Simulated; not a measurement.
# Band gap of Ge3H (hydrogen-terminated (001) film, symmetric dihydride, 12 layers) from density functionals to GW, part 2 of 2

Aim: the gap of Ge3H (hydrogen-terminated (001) film, symmetric dihydride, 12 layers) at several levels of theory on one structure, with the time that each takes.

Density functionals, hybrids and G0W0, plane waves, PAW. Known limits of the many-body steps: not at the basis limit; coarse mesh for a sheet; no spin-orbit coupling.

So far. Step 3 (PBEsol+SOC on the 6×6×1 mesh): The gap stands −0.08 eV against PBEsol. Step 4 (HSE06 on the 6×6×1 mesh): The gap stands +0.76 eV against PBEsol, and the conduction bottom moves to (0.000, 0.500, 0.000).

In doubt: masses and optical values from hybrid runs of this build are listed as unsure (step 6), which bears on the screening that GW takes from such a start.

## Step 5: G0W0@PBEsol, 4×4×1 mesh, 1366 empty bands, screening to 75 eV, PAW set soft_1 files

Now the one-shot GW correction: screening in the RPA, then the self-energy of the levels asked for. This step takes PAW set soft_1 files.

This step: G0W0 on PBEsol, plane waves, PAW; PAW set soft_1.

File input.yaml:

```yaml
crystal:
  lattice:
    - [4.000810168, 0.0, 0.0]
    - [0.0, 4.000810168, 0.0]
    - [0.0, 0.0, 57.9]
  atoms:
    - { symbol: Ge, position: [0.0, 0.0, 0.366173649] }
    - { symbol: Ge, position: [1.0, 0.5, 0.3900647098] }
    - { symbol: Ge, position: [0.5, 0.5, 0.4144551672] }
    - { symbol: Ge, position: [0.5, 1.0, 0.4388543151] }
    - { symbol: Ge, position: [0.0, 0.0, 0.4633043648] }
    - { symbol: Ge, position: [1.0, 0.5, 0.4877660113] }
    - { symbol: Ge, position: [0.5, 0.5, 0.5122339887] }
    - { symbol: Ge, position: [0.5, 1.0, 0.5366956352] }
    - { symbol: Ge, position: [0.0, 0.0, 0.5611456849] }
    - { symbol: Ge, position: [1.0, 0.5, 0.5855448328] }
    - { symbol: Ge, position: [0.5, 0.5, 0.6099352902] }
    - { symbol: Ge, position: [0.5, 1.0, 0.633826351] }
    - { symbol: H, position: [0.3048298095, 1.0, 0.3500164872] }
    - { symbol: H, position: [0.6951701905, 1.0, 0.3500164872] }
    - { symbol: H, position: [0.1951701905, 1.0, 0.6499835128] }
    - { symbol: H, position: [0.8048298095, 0.0, 0.6499835128] }
  periodic: [true, true, false]
kpoints:
  mp_grid: { grid: [4, 4, 1] }
hamiltonian:
  xc: pbesol
  pseudopotentials: { kind: paw, paw: { folder: soft_1 }, xc_functional: pbe }
scf:
  occupations: { method: fixed }
  convergence: { dr2_threshold: 1.0e-10 }
gw:
  n_empty_bands: 1366
  ecut_chi: 75.0
  qp_bands: [v4, c4]
  qp_kpoints: band_edges
  screening: { model: contour_deformation }
```

Command:

```bash
$ dft run input.yaml --threads 3 --pin off --max-ram 92160MiB --backend cuda --events-out ev --progress --plain --runs-dir out --devices 1 --max-vram 13GiB
```

Numbers of over 12 decimals in the logs are rounded to 6 here.

The program printed:

```text
GPUs: using 1 of 1 available (devices: 1).
[...]
GPU FFT provider: cuFFT
GPU libraries: cuBLAS 13.8.2, cuFFT 12.4.0, cuSOLVER 12.3.4
Crystal: 16 atoms, lattice volume = 926.775 Å³
Basis set: ecut = 420 eV, 18137 PW (Γ)
Bands: 104, of which v1, the nominal top of the filled ones, is band 86 counted from 1 (85 counted from 0)
Symmetry: 8 space group operations
[...]
k-points: 9 of 16
[...]
1    90     -2.6814    -8.2465    -3.8733   -12.3202  0.7027    -2.4801    -2.4810  root *
[...]
8    87     -3.1135    -7.4033    -3.6282   -11.0999  0.7319    -3.0449    -3.0451  root
     8    88     -3.1135    -7.4033    -3.6282   -11.0999  0.7319    -3.0449    -3.0451  root
     8    89     -3.0386    -7.4841    -3.6639   -11.2198  0.7326    -2.9665    -2.9669  root
     8    90     -3.0386    -7.4841    -3.6639   -11.2198  0.7326    -2.9665    -2.9669  root
[key lines of the parts left out:]
SCF converged after 15 iterations
Free energy (F): -51102.837673 eV
Fermi energy:    -4.347518 eV
```

It took 2.2 min on 1 × NVIDIA H100 80GB HBM3 (shared by 6 runs) with 3 threads of AMD EPYC 7R13 (Zen 3), shared host; peak memory 7.9 GiB; 3.2 min of CPU time.

Numbers from this step:

* bands summed: 1452
* plane waves in the screening matrix: 1293
* G0W0 gap on the mesh: 1.097 eV
* k of the valence top: 0, 0, 0
* k of the conduction bottom: 0, -0.5, 0
* starting gap on the mesh: 0.6549 eV
* least direct G0W0 gap on the computed points: 1.122 eV

The gap on the mesh goes from 0.65 eV to 1.10 eV, a correction of +0.44 eV, though a band edge has moved to another state.

## Step 6: G0W0@HSE06, 4×4×1 mesh, 635 empty bands, screening to 45 eV, PAW set soft_1 files

The same correction from a different start measures what one shot leaves open. Bands and cutoff are not those of the step before, so part of the change comes from them.

This step: G0W0 on HSE06, plane waves, PAW; PAW set soft_1.

input.yaml, as its differences from that of step 5:

```diff
@@ -26,10 +26,9 @@
 hamiltonian:
-  xc: pbesol
-  pseudopotentials: { kind: paw, paw: { folder: soft_1 }, xc_functional: pbe }
+  xc: hse06
+  pseudopotentials: { kind: paw, paw: { folder: soft_1 } }
 scf:
   occupations: { method: fixed }
-  convergence: { dr2_threshold: 1.0e-10 }
 gw:
-  n_empty_bands: 1366
-  ecut_chi: 75.0
+  n_empty_bands: 635
+  ecut_chi: 45
   qp_bands: [v4, c4]
```

The program printed:

```text
GPUs: using 1 of 1 available (devices: 1).
[...]
GPU FFT provider: cuFFT
GPU libraries: cuBLAS 13.8.2, cuFFT 12.4.0, cuSOLVER 12.3.4
Crystal: 16 atoms, lattice volume = 926.775 Å³
Basis set: ecut = 420 eV, 18137 PW (Γ)
Bands: 104, of which v1, the nominal top of the filled ones, is band 86 counted from 1 (85 counted from 0)
Symmetry: 8 space group operations
[...]
k-points: 9 of 16
[...]
0    89     -3.1382   -10.2730    -3.1351   -13.8011  0.7828    -2.7420    -2.7451  root
     0    90     -2.9070    -7.2223    -3.3723   -10.7551  0.7799    -2.7460    -2.7465  root
[...]
8    87     -2.8281    -7.1080    -3.3216   -10.4974  0.7848    -2.7603    -2.7604  root
     8    88     -2.8281    -7.1080    -3.3216   -10.4974  0.7848    -2.7603    -2.7604  root
     8    89     -2.7393    -7.1890    -3.3461   -10.6001  0.7850    -2.6742    -2.6743  root
     8    90     -2.7393    -7.1890    -3.3461   -10.6001  0.7850    -2.6742    -2.6743  root
[key lines of the parts left out:]
Free energy (F): -51612.366978 eV
Fermi energy:    -4.714337 eV
```

It took 7.3 min on 1 × NVIDIA H100 80GB HBM3 (shared by 6 runs) with 3 threads; peak memory 5.6 GiB.

This step gave:

* bands summed: 721
* plane waves in the screening matrix: 587
* G0W0 gap on the mesh: 1.392 eV
* k of the valence top: 0, 0, 0
* k of the conduction bottom: 0, 0, 0
* starting gap on the mesh: 1.456 eV
* least direct G0W0 gap on the computed points: 1.392 eV

Against the run with 4×4×1 mesh, 1366 empty bands, screening to 75 eV, PAW set soft_1 files on PBEsol, the gap moves by +0.30 eV, while the start moved by +0.80 eV.

## Step 7: The ladder

Times are wall times on 1 × NVIDIA H100 80GB HBM3 (shared by 6 runs) with 3 threads of AMD EPYC 7R13 (Zen 3), shared host, good to a factor of about two. G0W0 rows are gaps on the mesh, lowered by the amount that the mesh misses the start's edges, a rough step that assumes the same correction there, and left as they are where G0W0 moved an edge. Each GW time includes its own self-consistent start, and the row with a band path holds that path's cost.

```csv
level,mesh,"empty bands, cutoff",gap (eV),least direct gap (eV),time
PBEsol,6×6×1,-,0.66,0.66,19 s
PBEsol+SOC,6×6×1,-,0.58,0.58,18 s
HSE06,6×6×1,-,1.43,1.43,3.9 min
G0W0@PBEsol,4×4×1,"1366, 75 eV",1.10,-,2.2 min
G0W0@HSE06,4×4×1,"635, 45 eV",1.39,-,7.3 min
```

## Step 8: What came out

```
PBEsol           : 0.66 eV
PBEsol+SOC       : 0.58 eV
HSE06            : 1.43 eV
G0W0@PBEsol      : 1.10 eV (1452 bands)
G0W0@HSE06       : 1.39 eV (721 bands)
how G0W0 is read : gap on the mesh, lowered by the amount that the mesh misses the start's edges, a rough step that assumes the same correction there
known limits     : not at the basis limit; coarse mesh for a sheet; no spin-orbit coupling
```

**Reading.** No functional comes within 0.25 eV of G0W0@PBEsol. Of the functionals, HSE06 lies nearest G0W0@PBEsol (+0.33 eV). The G0W0 values span 0.30 eV over their starting points, which themselves span 0.80 eV; the highest and lowest are at different counts of bands, so the spread is not like for like. Spin-orbit coupling changes the PBEsol gap by −0.08 eV; only rows marked SOC hold it. G0W0 puts an edge on another state, which the coupling can shift by another amount. The G0W0 rows differ in bands and cutoff, so their differences hold a basis part of either sign. Bands and cutoff are finite, so the gap is not at the basis limit. The miss can reach some tenths of an eV and take either sign; the mesh is an error of its own. In a film the band edges may be surface states, so its gap need not approach the bulk's. At these cutoffs the gaps of films stand short of the band limit, often by tenths of an eV, while the trend with thickness is less touched. The mesh in the plane is coarse for a sheet; gap and any exciton binding can still move on denser ones.

[Paths, hosts, dates, memory and timing lines, banners, echoed tables and standing remarks are left out of the program output.]

[Logs are printed without paths, hosts, clocks, repeated set-up lines and the standing remarks that a program may print on its own settings, such as how far it seeks lower states.]

[Runs of the session that timed out or met a known fault of the program may be left out.]

[Cells called generated may have been cut or substituted from an entry of the Crystallography Open Database or the Materials Project.]

[Hosts, paths, dates, database ids (printed as entryN), source tags and the programs' standing remarks are cut or masked in the printed files.]
